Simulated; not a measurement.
# PtCl2 (1T sheet): how robust is the cRPA U?, part 2 of 2

Aim: hold the target of a cRPA run on PtCl2 (1T sheet) and move one thing at a time.

Constrained RPA on LDA, plane waves, PAW.

So far. Step 4 (Changed: 3×3×1 mesh): On the Pt eg shell, screening brings the on-site interaction from 9.4 eV down to U = 2.95 eV.

## (6) Changed: sums over states

input.yaml

```yaml
crystal:
  lattice:
    - [0.0, -2.56077343, 2.56077343]
    - [2.56077343, 0.0, -2.56077343]
    - [17.42582784, 17.42582784, 17.42582784]
  atoms:
    - { symbol: Pt, position: [0.0, 0.0, 0.3179203343] }
    - { symbol: Cl, position: [0.3333333333, 0.6666666667, 0.3608009691] }
    - { symbol: Cl, position: [0.6666666667, 0.3333333333, 0.2750396995] }
  periodic: [true, true, false]
kpoints:
  mp_grid: { grid: [6, 6, 1] }
hamiltonian:
  xc: lda
scf:
  occupations: { method: gaussian, width: 0.08 }
  n_extra_bands: 19
  max_iter: 150
  lower_state_search: "off"
output:
  crpa:
    kmesh: [6, 6, 1]
    target_bands: [v1, c1]
    projections: [{ species: Pt, l: d, shell: 5, orbitals: [dz2, dx2-y2] }]
    accuracy: sum_over_states
    n_empty_bands: 32
    ecut_chi: 70
```

On the command line:

```
> dft run input.yaml --threads 4 --pin off --max-ram 14745MiB --backend cpu --events-out ev --progress --plain --runs-dir out
```

Numbers of over 12 decimals in the logs are rounded to 6 here.

Log:

```text
[...]
Crystal: 3 atoms, lattice volume = 342.813 Å³
Basis set: ecut = 420 eV, 6617 PW (Γ)
Bands: 35, of which v1, the nominal top of the filled ones, is band 16 counted from 1 (15 counted from 0)
Symmetry: 12 space group operations
[...]
k-points: 7 of 36
[...]
k-point 6: bands = [... 12 lower, -8.0075, -7.2835, -7.2835, -5.3547, -5.3547, -1.0071, 1.9199, 1.9199, ... 15 higher]
  the weakly bound empty levels are not read free of the cell's end (no_gap_told)
[...]
χ-basis size per q: N_G = 438..503
[...]
Site 0, 5D, 2 of 5 d orbitals (Wannier functions 1, 2; wannier90's mr 1, 4):
      screened: U = 3.0836 eV, U' = 2.5260 eV, J = 0.2788 eV
      bare: V = 9.2199 eV, V' = 8.3083 eV, J = 0.4558 eV
[...]
[key lines of the parts left out:]
SCF converged after 9 iterations
Free energy (F): -14332.839153 eV
Fermi energy:    -5.323765 eV
```

Run time: 10 s. Hardware: 4 threads of Arm Neoverse V1, shared host; peak memory 0.71 GiB; 37 s of CPU time.

This variant gives U = 3.08 eV against 2.91 eV. It is a finite sum over empty states with no bound on its error and stays out of the table below.

## (7) Changed: strain +3%

The cell differs from the one that the last finished run ended in (a 3.621 → 3.730 Å, b 3.621 → 3.730 Å).

input.yaml, the sections that differ from step 6:

```yaml
crystal:
  lattice:
    - [0.0, -2.6375966329, 2.6375966329]
    - [2.6375966329, 0.0, -2.6375966329]
    - [17.42582784, 17.42582784, 17.42582784]
  atoms:
    - { symbol: Pt, position: [0.0, 0.0, 0.3179203343] }
    - { symbol: Cl, position: [0.3333333333, 0.6666666667, 0.3608009691] }
    - { symbol: Cl, position: [0.6666666667, 0.3333333333, 0.2750396995] }
  periodic: [true, true, false]
output:
  crpa:
    kmesh: [6, 6, 1]
    target_bands: [v1, c1]
    projections: [{ species: Pt, l: d, shell: 5, orbitals: [dz2, dx2-y2] }]
  local_orbitals:
    kmesh: [12, 12, 1]
    orbitals: [{ species: Pt, l: d, shell: 5, orbitals: [dz2, dx2-y2] }]
    window: { bands: [v1, c1] }
    seedname: lo
# kpoints, hamiltonian, scf: as in step 6
```

Log:

```text
[...]
Crystal: 3 atoms, lattice volume = 363.690 Å³
Basis set: ecut = 420 eV, 7097 PW (Γ)
Bands: 35, of which v1, the nominal top of the filled ones, is band 16 counted from 1 (15 counted from 0)
Symmetry: 12 space group operations
[...]
k-points: 7 of 36
[...]
the weakly bound empty levels are not read free of the cell's end (no_gap_told)
[...]
χ-basis size per q: N_G = 1278..1353
[...]
Site 0, 5D, 2 of 5 d orbitals (Wannier functions 1, 2; wannier90's mr 1, 4):
      screened: U = 2.8480 eV, U' = 2.3472 eV, J = 0.2504 eV
      screened, to within: U = 8.3e-3 eV, U' = 8.3e-3 eV, J = 3.4e-4 eV
      bare: V = 9.2854 eV, V' = 8.3706 eV, J = 0.4574 eV
[...]
[key lines of the parts left out:]
SCF converged after 9 iterations
Free energy (F): -14332.771352 eV
Fermi energy:    -5.529210 eV
```

Elapsed: 2.3 min, on 4 threads; peak memory 1.8 GiB; 8.7 min of CPU time.

This step gave:

- U: 2.848 eV
- U prime (inter-orbital): 2.347 eV
- J: 0.2504 eV
- bare V: 9.285 eV
- bare J: 0.4574 eV
- stated bound on U: 0.008221 eV
- U over bare V: 0.3067
- electrons in the window: 2.000
- head of the constrained inverse dielectric matrix: 0.6551
- least eigenvalue of the projection's overlap: 0.4424
- target functions: 2
- bands in the sums: 34
- r.m.s. miss of the model bands: 6.82e-5 eV
- width of the target bands: 0.6673 eV
- weight of the projected orbitals in the window: 0.5437

On the Pt eg shell, screening brings the on-site interaction from 9.3 eV down to U = 2.85 eV.

## (8) Changed: potentials

input.yaml, the sections that differ from step 7:

```yaml
crystal:
  lattice:
    - [0.0, -2.56077343, 2.56077343]
    - [2.56077343, 0.0, -2.56077343]
    - [17.42582784, 17.42582784, 17.42582784]
  atoms:
    - { symbol: Pt, position: [0.0, 0.0, 0.3179203343] }
    - { symbol: Cl, position: [0.3333333333, 0.6666666667, 0.3608009691] }
    - { symbol: Cl, position: [0.6666666667, 0.3333333333, 0.2750396995] }
  periodic: [true, true, false]
hamiltonian:
  xc: lda
  pseudopotentials: { kind: paw, source: dft }
output:
  crpa:
    kmesh: [6, 6, 1]
    target_bands: [v1, c1]
    projections: [{ species: Pt, l: d, shell: 5, orbitals: [dz2, dx2-y2] }]
# kpoints, scf: as in step 7
```

Log:

```text
[...]
Crystal: 3 atoms, lattice volume = 342.813 Å³
Basis set: ecut = 660 eV, 13213 PW (Γ)
Bands: 35, of which v1, the nominal top of the filled ones, is band 16 counted from 1 (15 counted from 0)
Symmetry: 12 space group operations
[...]
k-points: 7 of 36
[...]
the weakly bound empty levels are not read free of the cell's end (no_gap_told)
[...]
χ-basis size per q: N_G = 1212..1262
[...]
Site 0, 5D, 2 of 5 d orbitals (Wannier functions 1, 2; wannier90's mr 1, 4):
      screened: U = 2.9127 eV, U' = 2.4156 eV, J = 0.2485 eV
      screened, to within: U = 1.2e-2 eV, U' = 1.2e-2 eV, J = 4.4e-4 eV
      bare: V = 9.2186 eV, V' = 8.3076 eV, J = 0.4555 eV
[...]
[key lines of the parts left out:]
SCF converged after 9 iterations
Free energy (F): -14359.833411 eV
Fermi energy:    -5.321697 eV
```

Elapsed: 3.2 min, on 4 threads; peak memory 3.6 GiB.

This step gave:

```yaml
u: 2.913 eV
u_prime_inter_orbital: 2.416 eV
j: 0.2485 eV
bare_v: 9.219 eV
bare_j: 0.4555 eV
stated_bound_on_u: 0.01142 eV
u_over_bare_v: 0.3160
electrons_in_the_window: 2.000
head_of_the_constrained_inverse_dielectric_matrix: 0.6641
least_eigenvalue_of_the_projection_s_overlap: 0.4264
target_functions: 2
bands_in_the_sums: 34
width_of_the_target_bands: 0.7112 eV
weight_of_the_projected_orbitals_in_the_window: 0.5280
```

On the Pt eg shell, screening brings the on-site interaction from 9.2 eV down to U = 2.91 eV.

## (9) Side by side

Times are wall times on 4 threads of Arm Neoverse V1, shared host, good to a factor of about two.

```
          run  bare V (eV)  U (eV)  J (eV)  bound on U (eV)  width (eV)     time
target window         9.22   2.914   0.249           0.0086        0.71  2.2 min
   9×9×1 mesh         9.20   2.918   0.249           0.0067        0.71  5.9 min
   3×3×1 mesh         9.43   2.952   0.253           0.0090        0.71     34 s
   strain +3%         9.29   2.848   0.250           0.0082        0.67  2.3 min
   potentials         9.22   2.913   0.249           0.0114        0.71  3.2 min
```

## (10) Summary of results

```
target window : U 2.91 eV, J 0.25 eV
9×9×1 mesh    : U 2.92 eV, J 0.25 eV
3×3×1 mesh    : U 2.95 eV, J 0.25 eV
strain +3%    : U 2.85 eV, J 0.25 eV
potentials    : U 2.91 eV, J 0.25 eV
```

In words: 9×9×1 mesh moves U by +0.003 eV (within the solver's bounds, for the mean over orbitals) at 2.7 times the time. 3×3×1 mesh moves U by +0.04 eV at 0.26 times the time. Strain +3% moves U by −0.07 eV. Potentials moves U by −0.002 eV (within the solver's bounds, for the mean over orbitals). The printed bound covers the solver alone, not the mesh. The parent state is non-magnetic and the interaction static (zero frequency); U depends on the window and the orbitals, so it belongs to this model alone. Spin-orbit coupling, which is strong for atoms this heavy, is left out.

[Paths, hosts, dates, memory and timing lines, banners, echoed tables and standing remarks are left out of the program output.]

[Logs are printed without paths, hosts, clocks, repeated set-up lines and the standing remarks that a program may print on its own settings, such as how far it seeks lower states.]

[Runs of the session that timed out or met a known fault of the program may be left out.]

[Hosts, paths, dates, database ids (printed as entryN), source tags and the programs' standing remarks are cut or masked in the printed files.]
